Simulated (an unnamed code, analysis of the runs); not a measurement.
# Scatterers in a linear Au chain, part 3 of 5

Aim: how strongly do single defects scatter electrons in this chain?

unnamed code; DFT LDA, plane waves, PAW; relaxation of a chain's period (the session's first sound run).

So far. Step 3 (The wire at its relaxed period): At the computed energy nearest the Fermi level there are 3 channels a spin, and the thermal average gives 2.21 G₀. Step 4 (Relaxing the junction, 14 atoms, defect Li placed at …): The largest force component on a free atom ends at 0.009 eV/Å, under the limit of 0.03. Li ends nearest to Au at 2.44 Å and Au at 2.44 Å. 4 atoms of the wire itself, hydrogen apart, moved by over 0.45 Å, up to 0.85 Å.

## 5. The open system, 14 atoms, defect Li placed at the side, bridge site

This step: DFT LDA, plane waves, PAW; transmission of a junction in a chain (unnamed code).

The cell is now read as a scatterer between two semi-infinite leads, named by two sites one period apart. The scattering states in its self-consistent potential are matched to the leads' states at each energy. One point across is taken, as for a wire in vacuum.

The input, input.yaml:

```yaml
crystal:
  lattice:
    - [7.5, 0.0, 0.0]
    - [0.0, 7.5, 0.0]
    - [0.0, 0.0, 32.3694011946]
  atoms:
    - { symbol: Au, position: [0.5, 0.5, 0.0] }
    - { symbol: Au, position: [0.5, 0.5, 0.076923077] }
    - { symbol: Au, position: [0.5, 0.5, 0.153846154] }
    - { symbol: Au, position: [0.5, 0.5, 0.230769231] }
    - { symbol: Au, position: [0.5, 0.3875559744, 0.3054599027] }
    - { symbol: Au, position: [0.5, 0.4830258774, 0.3813120336] }
    - { symbol: Au, position: [0.5, 0.4079366909, 0.459113842] }
    - { symbol: Au, position: [0.5, 0.4080356029, 0.5407721723] }
    - { symbol: Au, position: [0.5, 0.4823430539, 0.6186067224] }
    - { symbol: Au, position: [0.5, 0.38794029, 0.6945189426] }
    - { symbol: Au, position: [0.5, 0.5, 0.769230769] }
    - { symbol: Au, position: [0.5, 0.5, 0.846153846] }
    - { symbol: Au, position: [0.5, 0.5, 0.923076923] }
    - { symbol: Li, position: [0.5, 0.6808526686, 0.4999258489] }
kpoints:
  mp_grid: { grid: [1, 1, 4] }
scf:
  occupations: { method: fermi_dirac, width: 0.05 }
hamiltonian:
  xc: lda
output:
  transmission:
    e_range: [-2, 2]
    de: 0.035
    kmesh: [1, 1]
    reduced_basis: true
    leads: [[12, 0]]
  dos: { projected: true, e_range: [-4, 3] }
  write_potential: true
  write_density: true
  volumetric_format: npy
  elf: true
```

The run is started by

```
dft run input.yaml --threads 4 --pin off --max-ram 8192MiB --backend cpu --events-out ev --progress --plain --runs-dir out
```

Numbers of over 12 decimals in the logs are rounded to 6 here.

Output:

```text
[...]
Crystal: 14 atoms, lattice volume = 1820.779 Å³
Basis set: ecut = 420 eV, 35573 PW (Γ)
Bands: 150, of which v1, the nominal top of the filled ones, is band 125 counted from 1 (124 counted from 0)
Symmetry: 2 space group operations
[...]
k-points: 3 of 4 (time reversal used)
[...]
SCF iter   1: F=—  HF=-167420.346557 eV  |F-HF|=—  |Δ(HF+E_count)|=         —  Δρ=3.81e-3  dr2=1.31e0  ethr=1.77e-3  ⟨swp⟩=8.7  Hψ=2056  notcnv=0  defer=17
[...]
SCF iter  15: F=-167420.297957 eV  HF=-167420.297957 eV  |F-HF|=8.57e-8  |Δ(HF+E_count)|=   1.47e-8  Δρ=1.62e-6  dr2=9.95e-8  ethr=4.00e-11  ⟨swp⟩=12.3  Hψ=1960  notcnv=0
SCF 1 converged in 15 iterations: F = -167420.297957 eV  dr2 = 9.95e-8
[...]
transmission: 41 of 246 steps passed
transmission: 82 of 246 steps passed
[...]
transmission: 246 of 246 steps passed
SCF converged after 15 iterations
Free energy (F): -167420.297957 eV
[...]
Internal energy: -167420.149835 eV  (E = F + TS)
E sigma→0 (E₀):  -167420.223896 eV
Entropy (-TS):   -0.148123 eV (-10.580 meV/atom)
Fermi energy:    -3.243213 eV
[...]
--- Band table (eV) ---
  k-point 0: bands = [... 121 lower, -3.5886, -3.4370, -3.3277, -3.2970, -2.9381, -2.8981, -1.4481, -1.0520, ... 21 higher]
  k-point 1: bands = [... 121 lower, -3.5702, -3.4372, -3.3286, -3.2998, -3.2143, -2.5633, -1.7449, -0.7712, ... 21 higher]
  k-point 2: bands = [... 121 lower, -3.4820, -3.4607, -3.3987, -3.3295, -3.3028, -2.1951, -2.1333, -0.5251, ... 21 higher]
--- Transmission ---
  basis      : 497 plane waves across, 41 finite elements along
  points     : 1, standing for a mesh of 1 x 1
[...]
crystal 0  : Au1, at the sites [12, 0], period 2.4900 Å, over 17.43 Å; its Hamiltonian steps by up to 16.5 meV
[...]
filled         : 0.9 meV under the level at which it is neutral
    channels       : 3.000000e0 a spin
[...]
junction   : crystal 0 to crystal 0, 0.55 to 30.43 Å
    transmission   : 9.328952e-1 a spin
    error estimate : 1.274472e-4 a spin from the reduction of the transverse basis, at the most 3.269360e-3 at -1.895000 eV
    conductance    : 1.3051e14 S/m² at 300 K (1.3067e14 on every other energy)
    error estimate : 0.1 % from the energy spacing and 0.0 % from band edges of the leads and from resonances (wavevectors taken as independent; lower de), 0.0 % from the reduction of the transverse basis, 1.9 % from the steps of its leads' Hamiltonians or their offsets (lay more layers), 0.1 % from the distance to neutral
    resistance     : 4.7122e-3 Ω µm² beyond half of each lead's own
```

The job ended after 47 s (4 threads of Intel Xeon Platinum 8375C at 2.90GHz (Ice Lake), shared host; peak memory 3.1 GiB).

Numbers from this step:

| Quantity | Value |
| --- | --- |
| energy at zero smearing | -167420.2239 eV |
| transmission at the energy nearest the Fermi level, one spin | 0.9329 |
| step of the lead's Hamiltonian | 16.5 meV |
| conductance of the junction | 0.9475 G₀ |

The transmission, one spin by energy, zero at the Fermi level:

energy (eV), transmission, one spin and a bar from the least value:
```
   -2.000       2.33 ########################
   -1.860       2.64 #############################
   -1.790       1.96 ###################
   -1.615       1.96 ###################
   -1.405       2.26 #######################
   -1.230       2.38 #########################
   -1.195       2.31 ########################
   -0.985       2.66 #############################
   -0.810       2.60 ############################
   -0.740       2.70 ##############################
   -0.600       2.01 ####################
   -0.390       1.05 #####
   -0.215       1.01 #####
   -0.005       0.93 ###
    0.205       0.99 ####
    0.415       0.99 ####
    0.590       0.99 ####
    0.800       1.00 ####
    1.010       0.99 ####
    1.185       0.96 ####
    1.395       0.89 ###
    1.605       0.80 #
    1.815       0.71
```

Open channels of the lead, one spin against energy, zero at the Fermi level:

```csv
energy (eV),"open channels of the lead, one spin"
-2.00,3
-1.90,3
-1.79,3
-1.69,3
-1.58,5
-1.48,5
-1.37,5
-1.23,6
-1.12,6
-1.02,6
-0.92,4
-0.81,4
-0.70,4
-0.60,4
-0.49,4
-0.39,4
-0.28,4
-0.18,4
-0.07,3
-0.01,3
0.07,1
0.17,1
0.28,1
0.38,1
0.48,1
0.59,1
0.69,1
0.80,1
0.91,1
1.01,1
1.11,1
1.22,1
1.36,1
1.47,1
1.57,1
1.68,1
1.78,1
1.89,1
1.99,1
```

Projected DOS an atom over height of the atomic layer and energy from the Fermi level. Layers: Au Au Au Au Au Au Au Li Au Au Au Au Au Au (hydrogen named only where alone); broadened by a Gaussian of 0.15 eV, since few k-points sample the long cell.

Ten even steps from '_' (0.00 states/eV) to '@' (8.11 states/eV), each cell a mean:
```
____________________________
____________________________
____________________________
____________________________
____________________________
......__________________....
------::..__________..::----
::::----::..______..::----::
::::::--====..__..====--::::
++++**++**++..__..++**++**++
####%%%%**##::__::##**%%%%##
######%%##@@--__--@@##%%####
****====++++==__==++++==++**
::::..::--::@@__@@::--::..::
........::..%%__%%..::......
........::::++__++::::......
......::::::::__::::::::....
....::::::::::__::..::::::..
::::::......--__--......::::
::::....____::__::____....::
____________..__..__________
____________________________
```
Columns: height of the atomic layer (Å) from 0 to 29.9 (not evenly spaced); rows upwards: energy from the Fermi level (eV) from -3.98 to 1.47.

Electrostatic potential energy in the cb plane at fractional x = 0.500, with atoms of Au and Li within 0.2 Å of it. With pseudopotentials it is smooth inside the atoms' cores, unlike the true potential.

Values in eV, 11 rows by 16 columns, each cell a mean:
```
  3   3   3   3   3   3   2   1   0   0   1   2   3   3   3   3
  3   3   3   3   3   2   2   0  -3  -2   0   2   3   3   3   3
  3   3   3   3   3   2   2  -1 -14 -10   0   2   2   3   3   3
 -2   2   3   3   0   0   2  -1 -26 -18   0   1   0   1   3   3
-36  -2   0   1 -22 -25  -1  -4  -8  -6  -3  -2 -30 -14   1   0
-48 -10 -30 -10 -41 -45 -11 -40 -14 -21 -37 -12 -50 -32 -15 -27
-24 -16 -51 -25 -24 -28 -17 -51 -24 -33 -49 -10 -34 -18 -34 -49
  1  -6 -38 -13   0   0  -4 -30  -8 -14 -27  -1  -1   0 -20 -34
  3   2  -2   1   3   3   2  -1   1   0  -1   2   3   3   0  -2
  3   3   3   3   3   3   2   2   2   2   2   2   3   3   3   3
  3   3   3   3   3   3   2   2   1   1   2   2   3   3   3   3
```
Columns run along c (16.0 Å, from fractional 0.23 to 0.73 of the cell; values clipped at the 3rd and 97th percentile), rows up along b (7.5 Å). Atoms in or near the plane, at fractional coordinates: Au at (0.31, 0.39), Au at (0.38, 0.48), Au at (0.46, 0.41), Au at (0.54, 0.41), Au at (0.62, 0.48), Au at (0.69, 0.39), Li at (0.50, 0.68).

Valence density in the cb plane at fractional x = 0.500, with atoms of Au and Li within 0.2 Å of it. It is the smooth field of the valence electrons, not physical close to the nuclei.

Values in e/Å³, 11 rows by 16 columns, each cell a mean:
```
 0  0  0  0  0  0  0  0  0  0  0  0  0  0  0  0
 0  0  0  0  0  0  0  0  0  0  0  0  0  0  0  0
 0  0  0  0  0  0  0  0  1  0  0  0  0  0  0  0
 0  0  0  0  0  0  0  0  3  1  0  0  0  0  0  0
 4  0  0  0  2  2  0  0  0  0  0  0  3  1  0  0
 9  1  3  1  6  8  1  5  1  2  4  1 10  4  1  3
 2  1 11  2  2  3  1 11  2  4  9  1  4  2  4  9
 0  0  4  1  0  0  0  3  1  1  2  0  0  0  2  4
 0  0  0  0  0  0  0  0  0  0  0  0  0  0  0  0
 0  0  0  0  0  0  0  0  0  0  0  0  0  0  0  0
 0  0  0  0  0  0  0  0  0  0  0  0  0  0  0  0
```
Columns run along c (16.0 Å, from fractional 0.23 to 0.73 of the cell), rows up along b (7.5 Å). Atoms in or near the plane, at fractional coordinates: Au at (0.31, 0.39), Au at (0.38, 0.48), Au at (0.46, 0.41), Au at (0.54, 0.41), Au at (0.62, 0.48), Au at (0.69, 0.39), Li at (0.50, 0.68).

ELF in the cb plane at fractional x = 0.500, with atoms of Au and Li within 0.2 Å of it. It is the smooth field of the valence electrons, not physical close to the nuclei.

Ten even steps from '0' (0.01 × 1e-1) to '9' (9.94 × 1e-1), each cell a mean:
```
00000000000000000000000000000000000000000000
00000000000000000000000000000000000000000000
00000000000000000000000000000000000000000000
11000000000000000000000010000000000000000000
11100000000011110001100585001000011110000000
22210000000122221001201998102100122221000000
33211011101223321112320796023211123321101110
44321122211234432123441131144321234432112221
55422233221245542123444212444321245542123332
76422344332356653234444333444432356653233443
65423455432357653235654323456532357753234554
54323567532345543235775323577532345543235765
43322566532234432235664223466532234432235665
32212455421223322224553222455422223322134554
21111344321122221123332212333321122221123443
10001233211011110112222111222211011110112332
00001122210000000011111000111100000000012221
00000111100000000000110000010000000000001111
00000000000000000000000000000000000000000000
00000000000000000000000000000000000000000000
```
Columns run along c (16.0 Å, from fractional 0.23 to 0.73 of the cell), rows up along b (7.5 Å). Atoms in or near the plane, at fractional coordinates: Au at (0.31, 0.39), Au at (0.38, 0.48), Au at (0.46, 0.41), Au at (0.54, 0.41), Au at (0.62, 0.48), Au at (0.69, 0.39), Li at (0.50, 0.68).

By hand: the program gives 1.3051 × 10^14 S/m² over the cell's cross-section of 56.25 Å² = 5.625 × 10^-19 m², so one cell conducts 7.341 × 10^-5 S. Divided by G0 = 2e²/h = 7.748 × 10^-5 S this is 0.947 G0, a resistance of 13.6 kΩ.

The conductance is 0.947 G₀, with 3 channels a spin open in the lead. The lead's Hamiltonian steps by 16.5 meV, which the program lets pass, though it counts in the error estimate.

## 6. Conductance and thermopower from T(E), 14 atoms

This step: Landauer integrals over the computed T(E), interpolated linearly between its energies (analysis of the runs above).

Conductance and thermopower are moments of T(E) over the thermal window; sliding the window along E stands for a gate that leaves T(E) rigid.

This step gave:

```
conductance at 300 K, interpolated from T(E) : 0.9470 G₀
thermopower at 300 K                         : -3.411 μV/K
Lorenz number over L0                        : 1.014
```

T(E) held rigid; rough near sharp steps of T(E). The conductance at 300 K by shift of the leads' level:

```csv
shift of the leads' level (eV),conductance at 300 K (G₀)
-1.65,1.98
-1.55,1.98
-1.45,2.13
-1.40,2.16
-1.30,2.19
-1.20,2.29
-1.10,2.24
-1.05,2.29
-0.95,2.13
-0.85,2.36
-0.75,2.64
-0.65,2.35
-0.60,1.99
-0.50,1.31
-0.40,1.07
-0.30,1.02
-0.20,0.995
-0.15,0.965
-0.05,0.932
0.05,0.975
0.15,0.996
0.20,0.994
0.30,0.988
0.40,0.986
0.50,0.987
0.60,0.990
0.65,0.992
0.75,0.997
0.85,0.999
0.95,0.997
1.05,0.988
1.10,0.981
1.20,0.958
1.30,0.927
1.40,0.889
1.45,0.868
1.55,0.823
1.65,0.778
```

T(E) held rigid; rough near sharp steps of T(E). Thermopower at 300 K against shift of the leads' level:

```csv
shift of the leads' level (eV),thermopower at 300 K (μV/K)
-1.6,-0.0958
-1.4,0.650
-1.2,1.52
-1.0,4.73
-0.8,-7.81
-0.6,27.8
-0.4,7.96
-0.2,3.08
0.0,-3.41
0.2,0.346
0.4,0.0693
0.6,-0.314
0.8,-0.188
1.0,0.664
1.2,2.04
1.4,3.39
1.6,4.14
```

The two levels move by half the bias each and T(E) is held rigid. Current from the zero-bias T(E) against bias:

```csv
bias (V),current from the zero-bias T(E) (μA)
0.000,0
0.100,7.36
0.200,14.8
0.300,22.3
0.400,30.0
0.500,37.7
0.600,45.5
0.700,53.3
0.800,61.2
0.900,69.3
1.000,77.8
1.100,87.3
1.200,98.0
1.300,110
1.400,124
1.500,138
1.600,152
1.700,165
1.800,178
1.900,190
2.000,202
```

By hand, Mott's formula: S = −(π²k²T/3e) d ln T/dE, and π²k²T/3e = 7.33 μV/K × eV at 300 K. The computed T is 0.922 at -0.075 eV and 0.999 at +0.065 eV, so d ln T/dE ≈ 0.574 per eV and S ≈ -4.21 μV/K, against -3.41 from the integrals.

The thermopower is -3.41 μV/K. The Lorenz ratio is 1.01, where the Wiedemann-Franz law gives 1. Moving the level by up to 0.1 eV either way gives -3.6 to 2.5 μV/K.

## 7. Relaxation of the scattering region, 13 atoms, defect two Au replaced by K, 2 periods apart

This step: DFT LDA, plane waves, PAW; relaxation of a junction in a chain, ends held (unnamed code).

System of this step: linear Au chain, two Au replaced by K, 2 periods apart. The cell holds 13 atoms: 11 Au and 2 K. Its edges and angles: a = 7.500 Å, b = 7.500 Å, c = 34.781 Å, α = 90.0°, β = 90.0°, γ = 90.0°. Regions: held atoms, 8 atoms (8 Au); free atoms, 5 atoms (3 Au and 2 K). Vacuum lies along a and b. The structure's axis is c.

5 atoms at the defect are free to relax, while 8 stay where the perfect chain has them, so that the ends still repeat as a lead.

The input, input.yaml:

```yaml
crystal:
  lattice:
    - [7.5, 0.0, 0.0]
    - [0.0, 7.5, 0.0]
    - [0.0, 0.0, 34.7814011946]
  atoms:
    - { symbol: Au, position: [0.5, 0.5, 0.0] }
    - { symbol: Au, position: [0.5, 0.5, 0.071588661] }
    - { symbol: Au, position: [0.5, 0.5, 0.143177322] }
    - { symbol: Au, position: [0.5, 0.5, 0.214765983] }
    - { symbol: Au, position: [0.5, 0.5, 0.286354644] }
    - { symbol: K, position: [0.5, 0.5, 0.375280157] }
    - { symbol: Au, position: [0.5, 0.5, 0.46420567] }
    - { symbol: K, position: [0.5, 0.5, 0.553131182] }
    - { symbol: Au, position: [0.5, 0.5, 0.642056695] }
    - { symbol: Au, position: [0.5, 0.5, 0.713645356] }
    - { symbol: Au, position: [0.5, 0.5, 0.785234017] }
    - { symbol: Au, position: [0.5, 0.5, 0.856822678] }
    - { symbol: Au, position: [0.5, 0.5, 0.928411339] }
kpoints:
  mp_grid: { grid: [1, 1, 2] }
scf:
  occupations: { method: fermi_dirac, width: 0.05 }
hamiltonian:
  xc: lda
relax:
  constraints: [{ sites: [0, 1, 2, 3, 9, 10, 11, 12] }]
  f_tol: 0.03
  max_steps: 40
```

Output:

```text
[...]
Crystal: 13 atoms, lattice volume = 1956.454 Å³
Basis set: ecut = 420 eV, 38325 PW (Γ)
Bands: 137, of which v1, the nominal top of the filled ones, is band 114 counted from 1 (113 counted from 0)
Symmetry: 16 space group operations
[...]
k-points: 2
[...]
SCF iter   1: F=—  HF=-144484.783072 eV  |F-HF|=—  |Δ(HF+E_count)|=         —  Δρ=2.77e-3  dr2=2.85e-1  ethr=1.77e-3  ⟨swp⟩=7.5  Hψ=1149  notcnv=0  defer=16
[...]
SCF iter  12: F=-144484.739699 eV  HF=-144484.739712 eV  |F-HF|=1.28e-5  |Δ(HF+E_count)|=   2.89e-6  Δρ=1.98e-5  dr2=1.54e-5  ethr=9.91e-9  ⟨swp⟩=4.0  Hψ=750  notcnv=0
smearing: bands 112 to 113 share 3.066 electrons (they would hold 3.000 with every lower band full and every higher one empty; bands counted from 0; each is filled to between 0.7664 and 0.7665 of a full level; at each k-point the levels lie within 8.1e-11 eV, against a smearing width of 0.0500 eV). The entropy term TS of this state is 0.1291 eV
SCF 1 converged in 12 iterations: F = -144484.739699 eV  dr2 = 1.54e-5
[...]
relax step   1: F+E_penalty+E_count = -144484.73969939 eV  Δ(F+E_penalty+E_count) = +0.000e0 eV  max|allowed force component| = 4.493e-1 eV/Å  Δτ_max = 0.0000 Å  (12 SCF iters, dr2 threshold 2.25e-5 eV, accepted)
[...]
SCF iter   8: F=-144484.757076 eV  HF=-144484.757081 eV  |F-HF|=5.19e-6  |Δ(HF+E_count)|=   1.44e-6  Δρ=1.08e-5  dr2=5.93e-6  ethr=5.56e-9  ⟨swp⟩=4.0  Hψ=824  notcnv=0
[...]
SCF 2 converged in 8 iterations: F = -144484.757076 eV  dr2 = 5.93e-6
[...]
relax step   2: F+E_penalty+E_count = -144484.75707628 eV  Δ(F+E_penalty+E_count) = -1.738e-2 eV  max|allowed force component| = 8.038e-2 eV/Å  Δτ_max = 0.0525 Å  (8 SCF iters, dr2 threshold 1.26e-5 eV, accepted)
SCF iter   1: F=—  HF=-144484.759452 eV  |F-HF|=—  |Δ(HF+E_count)|=         —  Δρ=1.59e-4  dr2=8.72e-4  ethr=5.93e-6  ⟨swp⟩=4.0  Hψ=510  notcnv=0  defer=32
[...]
SCF iter   9: F=-144484.758065 eV  HF=-144484.758065 eV  |F-HF|=3.62e-8  |Δ(HF+E_count)|=   8.24e-9  Δρ=1.02e-6  dr2=4.20e-8  ethr=4.41e-11  ⟨swp⟩=4.0  Hψ=836  notcnv=0
[...]
SCF 3 converged in 9 iterations: F = -144484.758065 eV  dr2 = 4.20e-8
relax step   3: F+E_penalty+E_count = -144484.75806471 eV  Δ(F+E_penalty+E_count) = -9.884e-4 eV  max|allowed force component| = 1.399e-2 eV/Å  Δτ_max = 0.0090 Å  (9 SCF iters, accepted)
SCF converged after 9 iterations
Free energy (F): -144484.758065 eV
[...]
Internal energy: -144484.628771 eV  (E = F + TS)
E sigma→0 (E₀):  -144484.693418 eV
Entropy (-TS):   -0.129293 eV (-9.946 meV/atom)
Fermi energy:    -3.134070 eV
[...]
--- Forces (eV/Å), atoms counted from 1 ---
  atom   1  Au     0.00000000     0.00000000     0.16371379
  atom   2  Au     0.00000000     0.00000000    -0.20845990
  atom   3  Au    -0.00000000     0.00000000     0.06943686
  atom   4  Au    -0.00000000     0.00000000     0.36195138
  atom   5  Au     0.00000000    -0.00000000    -0.00067335
  atom   6  K      0.00000000    -0.00000000    -0.01398769
  atom   7  Au     0.00000000     0.00000000     0.00000000
  atom   8  K      0.00000000     0.00000000     0.01398769
  atom   9  Au     0.00000000    -0.00000000     0.00067335
  atom  10  Au     0.00000000    -0.00000000    -0.36195138
  atom  11  Au    -0.00000000     0.00000000    -0.06943686
  atom  12  Au     0.00000000     0.00000000     0.20845990
  atom  13  Au    -0.00000000     0.00000000    -0.16371379
  max |Σ_I F_I| component: 8.33e-17 eV/Å
--- Relaxed structure (3 steps of the walk, 3 accepted, 0 SCFs on fresh bases) ---
  F+E_penalty+E_count = -144484.75806471 eV   max|allowed force component| = 1.399e-2 eV/Å
  atoms:
    - { symbol: Au, position: [0.5, 0.5, 3.8461552319081806e-11] }
    - { symbol: Au, position: [0.5, 0.5, 0.071589] }
    - { symbol: Au, position: [0.5, 0.5, 0.143177] }
    - { symbol: Au, position: [0.5, 0.5, 0.214766] }
    - { symbol: Au, position: [0.5, 0.5, 0.287603] }
    - { symbol: K, position: [0.5, 0.5, 0.375783] }
    - { symbol: Au, position: [0.5, 0.5, 0.464206] }
    - { symbol: K, position: [0.5, 0.5, 0.552629] }
    - { symbol: Au, position: [0.5, 0.5, 0.640808] }
    - { symbol: Au, position: [0.5, 0.5, 0.713645] }
    - { symbol: Au, position: [0.5, 0.5, 0.785234] }
    - { symbol: Au, position: [0.5, 0.5, 0.856823] }
    - { symbol: Au, position: [0.5, 0.5, 0.928411] }
```

Run time: 15 s. Hardware: 4 threads; peak memory 2.4 GiB.

Step by step:

```csv
step,energy less that of the first step (eV),largest force component (eV/Å)
1,0.0000,0.4493
2,-0.0174,0.0804
3,-0.0184,0.0140
```

Forces are held to the 16 operations that the run works with; a distortion that breaks them can't arise in this run.

The atoms that moved most (Å):

```csv
atom,dx,dy,dz,length
Au5,0.000,0.000,0.043,0.043
Au9,0.000,0.000,-0.043,0.043
K6,0.000,0.000,0.017,0.017
K8,0.000,0.000,-0.017,0.017
```

Numbers from this step:

| Item | Value |
| --- | --- |
| energy at zero smearing | -144484.6934 eV |

The largest force component on a free atom ends at 0.014 eV/Å, under the limit of 0.03. The first K ends nearest to Au at 3.07 Å and Au at 3.08 Å.

(Continued in part 4 of 5.)

[Logs are printed without paths, hosts, clocks, repeated set-up lines and the standing remarks that a program may print on its own settings, such as how far it seeks lower states.]

[Hosts, paths, dates, database ids (printed as entryN), source tags and the programs' standing remarks are cut or masked in the printed files.]
